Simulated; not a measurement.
# Lattice dynamics of F-terminated Sn(111) slab, 1 bilayer, part 2 of 3

Task: relax F-terminated Sn(111) slab, 1 bilayer, then find its harmonic phonons.

DFT PBE, scalar-relativistic, plane waves, PAW.

So far. Step 2 (Relaxation, smearing width 0.01 eV): Valence density in the ac plane at fractional y = 0.667, with atoms of F and Sn within 0.2 Å of it. It is the smooth field of the valence electrons, not physical close to the nuclei.

## (2) Relaxation, smearing width 0.01 eV (continued)

Electrostatic potential energy in the ac plane at fractional y = 0.667, with atoms of F and Sn within 0.2 Å of it. With pseudopotentials it is smooth inside the atoms' cores, unlike the true potential.

Ten even steps from '_' (-12 eV) to '@' (0 eV), each cell a mean:
```
@@@@@@@@@@@@@@@@@@@@@@@@@@@@
@@@@@@@@@@@@@@@@@@@@@@@@@@@@
@@@@@@@@@@@@@@@@@@@@@@@@@@@@
@@@@@@@@@@@@@@@@@@@@@@@@@@@@
@@@@@@@@@@@@@@@@@@@@@@@@@@@@
@@@@@@@@@@@@@@@@@@@@@@@@@@@@
@@@@@@@@@@@@@@@@@@@@@@@@@@@@
@@@@@@@@@@@@@@@@@@@@@@@@@@@@
@@@@@@@@@@@@@@@@@@@@@@@@@@@@
@@@@@@@@@@@@@@@@@@@@@@@@@@@@
@@@@@@@@@@@@@@@@@@@@@@@@@@@@
@@@@@@@@@@@@@@@@@@@@@@@@@@@@
@@@@@@@@@@@@@@@@@@@@@@@@@@@@
@@@@@@@@@@@@@@@@@@@@@@@@@@@@
@@@@@@@@@@@@@@@@@@@@@@@@@@@@
@@@@%%++--==++@@@@@@@@@@@@@@
##**--________==**##########
==::__::##**..__::==++====++
##****++====++****##********
@@@@@@@@@@@@@@@@@@@@@@@@@@@@
@@@@@@@@@@@@@@@@@@@@@@@@@@@@
@@@@@@@@@@@@@@@@@@@@@@@@@@@@
@@@@@@@@@@@@@@@@@@@@@@@@@@@@
@@@@@@@@@@@@@@@@@@@@@@@@@@@@
```
Columns run along a (5.0 Å; values clipped at the 3rd and 97th percentile), rows up along c (33.5 Å). Atoms in or near the plane, at fractional coordinates: F at (0.33, 0.33), Sn at (0.33, 0.27).

## (3) Bringing the structure to rest, smearing width 0.1 eV

The relaxation is repeated from its end, on the mesh and smearing that suit the cell and gap now reached.

input.yaml reads:

```yaml
crystal:
  lattice:
    - [5.021884046, 0.0, 0.0]
    - [-2.510942023, 4.3490791587, 0.0]
    - [0.0, 0.0, 33.473511648]
  atoms:
    - { symbol: F, position: [0.0, 0.0, 0.1998837279] }
    - { symbol: F, position: [0.3333333333, 0.6666666667, 0.3329779027] }
    - { symbol: Sn, position: [0.0, 0.0, 0.2585330152] }
    - { symbol: Sn, position: [0.3333333333, 0.6666666667, 0.2743286154] }
  periodic: [true, true, false]
kpoints:
  mp_grid: { grid: [9, 9, 1] }
hamiltonian:
  xc: pbe
scf:
  occupations: { method: gaussian, width: 0.1 }
output:
  forces: true
  stress: true
  eigenvalues: true
relax:
  adjacent_minimum: "off"
  f_tol: 0.005
  max_steps: 80
  cell: { stress_2d_tol: 0.02 }
```

On the command line:

```bash
$ dft run input.yaml --threads 8 --pin off --max-ram 14336MiB --backend cpu --events-out ev --progress --plain --runs-dir out
```

Numbers of over 12 decimals in the logs are rounded to 6 here.

What it wrote:

```text
[...]
Crystal: 4 atoms, lattice volume = 731.081 Å³
Basis set: ecut = 420 eV, 14397 PW (Γ), exchange–correlation on 72×72×450 points (8 copies of the dense FFT grid, shifted against one another)
Bands: 26, of which v1, the nominal top of the filled ones, is band 21 counted from 1 (20 counted from 0)
Symmetry: 12 space group operations
[...]
k-points: 12 of 81
[...]
cell:  # Å, volume = 731.0806 Å³
    - [5.021884, 0.0, 0.0]
    - [-2.510942, 4.349079, 0.0]
    - [0.0, 0.0, 33.473511648]
  atoms:
    - { symbol: F, position: [9.251858539620023e-18, -5.088522196306341e-17, 0.199884] }
    - { symbol: F, position: [0.333333, 0.666667, 0.332978] }
    - { symbol: Sn, position: [9.251858539620023e-18, -5.088522196306341e-17, 0.258533] }
    - { symbol: Sn, position: [0.333333, 0.666667, 0.274329] }
[key lines of the parts left out:]
SCF converged after 10 iterations
Free energy (F): -13664.994582 eV
Fermi energy:    -6.896067 eV
P = ½ c Tr σ = 0.0041 N/m
```

The job ended after 6.7 s (8 threads of Arm Neoverse V2, shared host; peak memory 1.5 GiB).

Little changed from the start: no atom moved by 0.005 Å and no cell edge by 0.1 %.

## (4) Relaxing to small forces for the phonons

Phonons need a cell at rest on their own settings, so the relaxation is repeated with tight tolerances on forces and stress on the k mesh and occupations of the first response run.

input.yaml, the sections that differ from step 3:

```yaml
kpoints:
  mp_grid: { grid: [10, 10, 1] }
scf:
  occupations: { method: methfessel_paxton, width: 0.15 }
output:
  forces: true
  stress: true
  eigenvalues: true
  write_density: true
  write_potential: true
  elf: true
  volumetric_format: npy
relax:
  adjacent_minimum: "off"
  f_tol: 0.001
  max_steps: 60
  cell: { stress_2d_tol: 0.002 }
# crystal, hamiltonian: as in step 3
```

What it wrote:

```text
[...]
Crystal: 4 atoms, lattice volume = 731.081 Å³
Basis set: ecut = 420 eV, 14397 PW (Γ), exchange–correlation on 72×72×450 points (8 copies of the dense FFT grid, shifted against one another)
Bands: 26, of which v1, the nominal top of the filled ones, is band 21 counted from 1 (20 counted from 0)
Symmetry: 12 space group operations
[...]
k-points: 14 of 100
[...]
cell:  # Å, volume = 731.0421 Å³
    - [5.021752, 0, 0]
    - [-2.510876, 4.348965, 0]
    - [0, 0, 33.473511648]
  atoms:
    - { symbol: F, position: [9.244904398033252e-18, -5.0885221963063393e-17, 0.199874] }
    - { symbol: F, position: [0.333333, 0.666667, 0.332987] }
    - { symbol: Sn, position: [9.243521711132914e-18, -5.0885221963063393e-17, 0.258522] }
    - { symbol: Sn, position: [0.333333, 0.666667, 0.274340] }
[key lines of the parts left out:]
SCF converged after 10 iterations
Free energy (F): -13664.994019 eV
Fermi energy:    -6.901229 eV
P = ½ c Tr σ = -0.0007 N/m
```

Wall time 14 s (8 threads); peak memory 1.6 GiB.

Little changed from the start: no atom moved by 0.005 Å and no cell edge by 0.1 %.

Electrostatic potential energy in the ac plane at fractional y = 0.667, with atoms of F and Sn within 0.2 Å of it. With pseudopotentials it is smooth inside the atoms' cores, unlike the true potential.

Ten even steps from '_' (-11 eV) to '@' (0 eV), each cell a mean:
```
@@@@@@@@@@@@@@@@@@@@@@@@@@@@
@@@@@@@@@@@@@@@@@@@@@@@@@@@@
@@@@@@@@@@@@@@@@@@@@@@@@@@@@
@@@@@@@@@@@@@@@@@@@@@@@@@@@@
@@@@@@@@@@@@@@@@@@@@@@@@@@@@
@@@@@@@@@@@@@@@@@@@@@@@@@@@@
@@@@@@@@@@@@@@@@@@@@@@@@@@@@
@@@@@@@@@@@@@@@@@@@@@@@@@@@@
@@@@@@@@@@@@@@@@@@@@@@@@@@@@
@@@@@@@@@@@@@@@@@@@@@@@@@@@@
@@@@@@@@@@@@@@@@@@@@@@@@@@@@
@@@@@@@@@@@@@@@@@@@@@@@@@@@@
@@@@@@@@@@@@@@@@@@@@@@@@@@@@
@@@@@@@@@@@@@@@@@@@@@@@@@@@@
@@@@@@@@@@@@@@@@@@@@@@@@@@@@
@@@@%%++--==++@@@@@@@@@@@@@@
##**--________==**##########
==::__::##**..__::==++====++
##****++====++****##********
@@@@@@@@@@@@@@@@@@@@@@@@@@@@
@@@@@@@@@@@@@@@@@@@@@@@@@@@@
@@@@@@@@@@@@@@@@@@@@@@@@@@@@
@@@@@@@@@@@@@@@@@@@@@@@@@@@@
@@@@@@@@@@@@@@@@@@@@@@@@@@@@
```
Columns run along a (5.0 Å; values clipped at the 3rd and 97th percentile), rows up along c (33.5 Å). Atoms in or near the plane, at fractional coordinates: F at (0.33, 0.33), Sn at (0.33, 0.27).

Valence density in the ac plane at fractional y = 0.667, with atoms of F and Sn within 0.2 Å of it. It is the smooth field of the valence electrons, not physical close to the nuclei.

Ten steps, logarithmic in the rise over the least value, from '_' (0.00 × 1e0 e/Å³) to '@' (7.44 × 1e0 e/Å³), each cell a mean:
```
____________________________
____________________________
____________________________
____________________________
____________________________
____________________________
____________________________
____________________________
____________________________
____________________________
____________________________
____________________________
____________________________
____________________________
____________________________
____--**%%%%++::____________
__..--**%%%%++--..__________
::--++%%@@@@##==::::........
____....::::....____________
____________________________
____________________________
____________________________
____________________________
____________________________
```
Columns run along a (5.0 Å), rows up along c (33.5 Å). Atoms in or near the plane, at fractional coordinates: F at (0.33, 0.33), Sn at (0.33, 0.27).

ELF in the ac plane at fractional y = 0.667, with atoms of F and Sn within 0.2 Å of it. It is the smooth field of the valence electrons, not physical close to the nuclei.

Ten even steps from '0' (0.00) to '9' (0.63), each cell a mean:
```
00000000000000
00000000000000
00000000000000
00000000000000
00000000000000
00000000000000
00000000000000
00000000000000
00000000000000
00000000000000
00000000000000
00000000000000
00000000000000
00000000000000
00000000000000
13799996300000
12577774211111
87531135787667
22344443221111
00000000001221
00000000000000
00000000000000
00000000000000
00000000000000
```
Columns run along a (5.0 Å), rows up along c (33.5 Å). Atoms in or near the plane, at fractional coordinates: F at (0.33, 0.33), Sn at (0.33, 0.27).

The largest force component left is 0.097 meV/Å, within the tolerances set.

## (5) Modes at Γ

The zone centre comes first: it holds the modes that light can see, as far as symmetry allows. No field response is asked, since the mesh shows no gap.

input.yaml, the sections that differ from step 4:

```yaml
crystal:
  lattice:
    - [5.0217518774, 0.0, 0.0]
    - [-2.5108759387, 4.3489646974, 0.0]
    - [0.0, 0.0, 33.473511648]
  atoms:
    - { symbol: F, position: [0.0, 0.0, 0.1998743307] }
    - { symbol: F, position: [0.3333333333, 0.6666666667, 0.3329872999] }
    - { symbol: Sn, position: [0.0, 0.0, 0.2585217496] }
    - { symbol: Sn, position: [0.3333333333, 0.6666666667, 0.274339881] }
  periodic: [true, true, false]
output:
  eigenvalues: true
phonons:
  method: dfpt
# kpoints, hamiltonian, scf: as in step 4
# relax: removed
```

What it wrote:

```text
Warning: crystal.symmetry: narrowed to the stabiliser of the run's FFT grids — unitary ops 12 → 6. A phonons.method: dfpt run fills in the rows of the dynamical matrix that it does not solve by its symmetry operations, which is exact only for operations that map its FFT grids onto themselves: filled in by any other, the frequencies could depend on the order in which like atoms are typed, or, by more than the grids' own error, on where the crystal sits among the grids' points. Excluded: 6 operations. The run can therefore solve more perturbations, solve them on more k-points, or both, and cost more. [rest of the remark cut]
[...]
Crystal: 4 atoms, lattice volume = 731.042 Å³
Basis set: ecut = 420 eV, 14397 PW (Γ), exchange–correlation on 72×72×450 points (8 copies of the dense FFT grid, shifted against one another)
Bands: 26, of which v1, the nominal top of the filled ones, is band 21 counted from 1 (20 counted from 0)
Symmetry: 12 space group operations
k-points: 31 of 100 (irreducible under 2 space group operations, time reversal used)
[...]
SCF iter   1: F=—  HF=-13664.996751 eV  |F-HF|=—  |Δ(HF+E_count)|=         —  Δρ=1.21e-3  dr2=1.58e-2  ethr=1.77e-3  ⟨swp⟩=12.6  Hψ=5730  notcnv=0
[...]
SCF iter   9: F=-13664.994019 eV  HF=-13664.994019 eV  |F-HF|=6.95e-10  |Δ(HF+E_count)|=   7.16e-9  S|Δr|=    0.00e0  Δρ=4.08e-8  dr2=6.18e-12  ethr=1.00e-12  ⟨swp⟩=19.8  Hψ=7344  notcnv=0
SCF 1 converged in 9 iterations: F = -13664.994019 eV  dr2 = 6.18e-12
[...]
DFPT response loops at Γ: preconditioner auto → none (partly filled bands, converged f_vac=0.832); β = 0.50; Broyden in place of MSR1
SCF converged after 9 iterations
[...]
Free energy (F): -13664.994019 eV
[...]
Internal energy: -13664.993703 eV  (E = F + TS)
E sigma→0 (E₀):  -13664.993940 eV
Entropy (-TS):   -0.000316 eV (-0.079 meV/atom)
Fermi energy:    -6.901232 eV
[...]
--- Band table (eV; the first three rows and the last of 31) ---
  k-point 0: bands = [... 17 lower, -10.1920, -10.1920, -7.7517, -6.9056, -6.9056, -5.0170, -3.5516, -3.5516, ... 1 higher]
  k-point 1: bands = [... 17 lower, -10.1906, -10.1792, -8.3265, -7.0199, -6.3267, -4.9308, -3.5668, -3.2853, ... 1 higher]
  k-point 2: bands = [... 17 lower, -10.1883, -10.1480, -9.0105, -7.2674, -5.7507, -4.7132, -3.2731, -2.5925, ... 1 higher]
  k-point 30: bands = [... 17 lower, -10.2030, -10.0231, -9.7604, -8.1828, -4.3111, -3.7496, -2.5103, -2.3553, ... 1 higher]
--- Phonons (Γ-DFPT): 8 representative perturbations + reference, on 31 of 100 k-points (Σ response iterations 41) ---
  ASR residual: 9.831e-4 → 0.000e0 eV/Å²; symmetrization residual: 2.452e-5 eV/Å²
  The last average, over the group as it would stand without the narrowing to the FFT grids, took up to 3.334e-4 eV/Å² of the zone centre's force constants
  ASR residual per site (eV/Å²): 7.69e-4 2.01e-4 6.03e-4 9.83e-4
  Γ frequencies (cm⁻¹): 0.00 0.00 0.00 53.22 53.22 83.49 83.49 94.09 162.82 162.82 566.84 580.03
  non-analytic LO–TO correction: not included (Born effective charges unavailable; polar crystals: no LO–TO splitting at Γ)
```

Elapsed: 85 s, on 8 threads; peak memory 3 GiB; 11 min of CPU time.

Numbers from this step:

| Quantity | Value |
| --- | --- |
| sum-rule residual before enforcement | 9.83e-4 eV/Å² |
| point group | -3m |
| highest optical mode at the zone centre (no LO-TO term) | 580.0 cm⁻¹ |
| lowest optical zone-centre mode | 53.22 cm⁻¹ |

Patterns of degenerate modes are one choice out of their space. Modes at Γ, with each element's share of the kinetic energy:

```
mode  frequency (cm⁻¹)  symmetry  F %  Sn %
   1               0.0  acoustic   14    86
   2               0.0  acoustic   14    86
   3               0.0  acoustic   14    86
   4              53.2        Eu   86    14
   5              53.2        Eu   86    14
   6              83.5        Eg   93     7
   7              83.5        Eg   93     7
   8              94.1       A1g   13    87
   9             162.8        Eg    7    93
  10             162.8        Eg    7    93
  11             566.8       A1g   87    13
  12             580.0       A2u   86    14
```

Displacements in mode 4 (53.2 cm⁻¹), the largest set to 1:
```
F1   0.08  1.00  0.00
F2   0.08  1.00  0.00
Sn3 -0.01 -0.16  0.00
Sn4 -0.01 -0.16  0.00
```

Displacements in mode 12 (580.0 cm⁻¹), the largest set to 1:
```
F1   0.00  0.00  1.00
F2   0.00  0.00  1.00
Sn3  0.00  0.00 -0.16
Sn4  0.00  0.00 -0.16
```

Before it was imposed, the acoustic sum rule was missed by 9.8e-4 eV/Å². Small misses are needed for a sound result but don't prove that mesh and cutoff are converged. The lowest optical mode is real, 53.2 cm⁻¹.

(Continued in part 3 of 3.)

[Logs are printed without paths, hosts, clocks, repeated set-up lines and the standing remarks that a program may print on its own settings, such as how far it seeks lower states.]

[Hosts, paths, dates, database ids (printed as entryN), source tags and the programs' standing remarks are cut or masked in the printed files.]
